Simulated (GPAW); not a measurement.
# 1T-MnS2 monolayer: work function by functional and basis, part 2 of 2

Aim: the work function of both faces of 1T-MnS2 monolayer, and its spread over functionals and bases.

GPAW 26.7.0; GPAW, PAW setups; layer in a repeated cell with vacuum, relaxation of atoms and in-plane cell (the session's first sound run).

So far, upper work function (eV): step 3 (plane waves, PBE) 5.74; step 5 (OptPBE vdW: xc = "optPBE-vdW", GPAW, PAW setups, GPAW) 5.99; step 6 (self-consistent run: xc = "revPBE") 5.63; step 7 (self-consistent run: xc = "vdW-DF2", GPAW, PAW setups, GPAW) 6.18; step 8 (self-consistent run: xc = "RPBE") 5.62.

## 9. Real-space grid: mode = "fd"

Level of this step: GPAW, PAW setups; slab in vacuum (GPAW).

A real-space grid is a second complete basis, so it checks the plane-wave result.

File run.py:

```python
import json
import numpy as np
from ase import Atoms
from gpaw import GPAW

slab = Atoms(
    ['S', 'Mn', 'S'],
    positions=[
        [1.67188, 0.96526, 9.00000],
        [-0.00000, -0.00000, 10.32404],
        [0.00000, 1.93052, 11.64808]],
    cell=[[3.34375, 0.0, 0.0], [-1.67188, 2.89577, 0.0], [0.0, 0.0, 20.6481]],
    pbc=[True, True, False],
    magmoms=[0.0, 4.0, 0.0])

slab.calc = GPAW(mode='fd', h=0.18, xc='PBE', kpts={'size': (12, 12, 1), 'gamma': True},
                 occupations={'name': 'fermi-dirac', 'width': 0.05}, nbands='160%',
                 convergence={'density': 1e-05}, maxiter=200,
                 poissonsolver={'dipolelayer': 'xy'},
                 symmetry={'tolerance': 1e-3}, txt='slab.txt')
result = {}
energy = slab.get_potential_energy()
fermi = slab.calc.get_fermi_level()
v = slab.calc.get_electrostatic_potential().mean((0, 1)) - fermi
n = slab.calc.get_pseudo_density().mean((0, 1))
L = slab.cell[2, 2]
z = np.arange(len(v)) * L / len(v)
low, high = slab.positions[:, 2].min(), slab.positions[:, 2].max()
below, above = np.interp([low - 6.8, high + 6.8], z, v)
slopes = [np.interp(x, z, np.gradient(v, z)) for x in (low - 6.8, high + 6.8)]
eps = np.array([[slab.calc.get_eigenvalues(k, s) for k in range(len(slab.calc.get_ibz_k_points()))]
                for s in range(slab.calc.get_number_of_spins())]) - fermi
top, bottom = eps[eps < 0].max(), eps[eps > 0].min()
dipole = slab.get_dipole_moment()[2]
print(f'energy {energy:.4f} eV, Fermi level {fermi:.4f} eV, dipole {dipole:.5f} e A')
print(f'potential 6.8 A off the faces, from the Fermi level: lower {below:.4f} eV, upper {above:.4f} eV')
print(f'slope of the potential there: lower {slopes[0]:.5f}, upper {slopes[1]:.5f} eV/A')
print(f'nearest levels on the mesh: {top:.4f} and {bottom:.4f} eV')
print('magnetic moment', round(slab.get_magnetic_moment(), 3))
result.update(energy=energy, fermi=fermi, dipole=dipole, below=below, above=above, slopes=slopes, edges=[top, bottom],
              z=z.tolist(), v=v.tolist(), n=n.tolist(), positions=slab.positions.tolist(),
              forces=slab.get_forces(apply_constraint=False).tolist(), moments=slab.get_magnetic_moments().tolist())
json.dump(result, open('result.json', 'w'))
```

On the command line:

```
$ OMP_NUM_THREADS=1 OPENBLAS_NUM_THREADS=1 python run.py
```

Log:

```text
energy -19.5226 eV, Fermi level -5.7332 eV, dipole -0.00019 e A
potential 6.8 A off the faces, from the Fermi level: lower 5.7316 eV, upper 5.7348 eV
slope of the potential there: lower -0.00000, upper 0.00000 eV/A
nearest levels on the mesh: -0.0001 and 0.0027 eV
magnetic moment 2.957
```

It took 1.9 min on 1 thread of AMD EPYC 9R45 (Zen 5), shared host; peak memory 0.73 GiB.

This step gave:

```
dipole along the normal                    : -1.86e-4 e·Å
levels nearest the Fermi level on the mesh : -8.32e-5, 0.002701 eV from the Fermi level
upper work function                        : 5.735 eV
lower work function                        : 5.732 eV
site moments                               : -0.02045, 2.852, -0.02045 μB
sum of the site moments                    : 2.811 μB
```

The upper face's work function is 5.735 eV, against 5.736 eV in the first plane-wave PBE run at this geometry.

## 10. Atomic orbitals: mode = "lcao"

Atom-centred orbitals end a few angstrom from the surface, which tests how much the density's tail matters.

Edit run.py of step 9 so:

```diff
@@ -15,4 +15,4 @@
 
-slab.calc = GPAW(mode='fd', h=0.18, xc='PBE', kpts={'size': (12, 12, 1), 'gamma': True},
-                 occupations={'name': 'fermi-dirac', 'width': 0.05}, nbands='160%',
+slab.calc = GPAW(mode='lcao', basis='dzp', h=0.18, xc='PBE', kpts={'size': (12, 12, 1), 'gamma': True},
+                 occupations={'name': 'fermi-dirac', 'width': 0.05}, nbands='120%',
                  convergence={'density': 1e-05}, maxiter=200,
```

Log:

```text
energy -18.4614 eV, Fermi level -5.6590 eV, dipole -0.00019 e A
potential 6.8 A off the faces, from the Fermi level: lower 5.6574 eV, upper 5.6607 eV
slope of the potential there: lower 0.00000, upper 0.00000 eV/A
nearest levels on the mesh: -0.0244 and 0.0467 eV
magnetic moment 2.973
```

The job ended after 84 s (1 thread; peak memory 0.27 GiB).

This step gave:

| Quantity | Value |
| --- | --- |
| levels nearest the Fermi level on the mesh | -0.02442, 0.04671 eV from the Fermi level |
| upper work function | 5.661 eV |
| lower work function | 5.657 eV |
| site moments | -0.02472, 2.887, -0.02472 μB |
| sum of the site moments | 2.838 μB |

The upper face's work function is 5.661 eV, against 5.736 eV in the first plane-wave PBE run at this geometry.

## 11. The ladder

Times are for 1 thread of AMD EPYC 9R45 (Zen 5), shared host. The runs compared:

```csv
no.,run,upper work function (eV),lower work function (eV),time,memory (GiB)
1,pw,5.736,5.733,23 s,0.26
2,LDA,6.040,6.037,22 s,0.25
3,optPBE vdW,5.994,5.991,29 s,0.39
4,revPBE,5.626,5.623,23 s,0.26
5,vdW DF2,6.182,6.179,28 s,0.39
6,RPBE,5.625,5.621,23 s,0.26
7,fd,5.735,5.732,1.9 min,0.73
8,lcao,5.661,5.657,84 s,0.27
```

## 12. Side by side

Results and costs are gathered.

This step: comparison of work functions, dipole and cost (GPAW 26.7.0).

Ladder, by row:

```csv
step,code,"work function, upper (eV)","work function, lower (eV)",dipole (e Å),wall time (s),peak memory (GiB),threads
pw,GPAW,5.736,5.733,-1.82e-4,23.29,0.26,1
LDA,GPAW,6.04,6.037,-1.82e-4,22.16,0.25,1
optPBE-vdW,GPAW,5.994,5.991,-1.82e-4,28.52,0.39,1
revPBE,GPAW,5.626,5.623,-1.82e-4,23.13,0.26,1
vdW-DF2,GPAW,6.182,6.179,-1.82e-4,28.32,0.39,1
RPBE,GPAW,5.625,5.621,-1.82e-4,22.69,0.26,1
fd,GPAW,5.735,5.732,-1.86e-4,116.5,0.73,1
lcao,GPAW,5.661,5.657,-1.86e-4,83.81,0.27,1
```

## 13. A changed run

One more run, with changed settings.

This step: GPAW, PAW setups; slab in vacuum (GPAW 26.7.0).

Edit run.py of step 10 so:

```diff
@@ -3,3 +3,3 @@
 from ase import Atoms
-from gpaw import GPAW
+from gpaw import GPAW, PW
 
@@ -15,5 +15,5 @@
 
-slab.calc = GPAW(mode='lcao', basis='dzp', h=0.18, xc='PBE', kpts={'size': (12, 12, 1), 'gamma': True},
-                 occupations={'name': 'fermi-dirac', 'width': 0.05}, nbands='120%',
-                 convergence={'density': 1e-05}, maxiter=200,
+slab.calc = GPAW(mode=PW(400), xc='PBE', kpts={'size': (12, 12, 1), 'gamma': True},
+                 occupations={'name': 'fermi-dirac', 'width': 0.05}, nbands='160%',
+                 convergence={'density': 1e-05}, maxiter=6,
                  poissonsolver={'dipolelayer': 'xy'},
```

Log:

```text
gpaw.KohnShamConvergenceError
```

Wall time 11 s (1 thread); peak memory 0.26 GiB.

No converged result was reached; the numbers in the log don't describe the system.

The fault put into the input: too few SCF iterations (maxiter = 6).

## 14. What came out

```json
{
 "work function, both faces": "5.74 eV",
 "dipole along the normal": "-1.8e-4 e Å"
}
```

**Reading.** With plane waves and PBE the work function is 5.74 eV on the upper face and 5.73 eV on the lower. Over the sound runs of the table the upper face's work function spans 5.625 (RPBE) to 6.182 eV (vdW-DF2). One magnetic start was tried; another order may lie lower. The layer's cell and atoms come from the relaxation; spin-orbit coupling and temperature are left out.

[Logs are printed without paths, hosts, clocks, repeated set-up lines and the standing remarks that a program may print on its own settings, such as how far it seeks lower states.]

[Hosts, paths, dates, database ids (printed as entryN), source tags and the programs' standing remarks are cut or masked in the printed files.]
